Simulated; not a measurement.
Computed results, one entry a study.

**HfTc3, from a guessed structure to a relaxed one**

The structure is hexagonal, space group P-6m2 (No. 187). Conventional cell: a = 2.890 Å, b = 2.890 Å, c = 8.761 Å, α = 90.00°, β = 90.00°, γ = 120.00°. Hf has 6 Tc at 2.89 Å and 6 Hf at 2.89 Å nearest. Nearest to Tc lie 9 Tc at 2.62 to 2.89 Å and 3 Hf at 2.89 Å. Nearest to Tc lie 12 Tc at 2.62 to 2.89 Å. Farther neighbours are not listed.

```
method               : DFT, r2SCAN, plane-wave PAW, files of the set soft_1, scalar-relativistic, no spin, cell and ions relaxed at zero pressure; PAW set dft+soft_1
program              : unnamed code
settings             : cutoff 500 eV, 11×11×3 k-mesh, Fermi-Dirac occupations, smearing width 0.05 eV, PAW set dft+soft 1
cost                 : 1 run, 42 s in all on 4 threads of Arm Neoverse V1, shared host (the runs of this entry)
notes                : Spin-orbit coupling is left out, which can matter for elements this heavy.
space group, relaxed : P-6m2
conventional cell    : a = 2.890, b = 2.890, c = 8.761 Å; α = 90.0°, β = 90.0°, γ = 120.0°
volume per atom      : 15.85 Å³ (guess 16.21)
```

HfTc3 relaxes to P-6m2 with a = 2.890, b = 2.890 and c = 8.761 Å. The guessed volume was 2 % too large.

[Logs are printed without paths, hosts, clocks, repeated set-up lines and the standing remarks that a program may print on its own settings, such as how far it seeks lower states.]

[Hosts, paths, dates, database ids (printed as entryN), source tags and the programs' standing remarks are cut or masked in the printed files.]
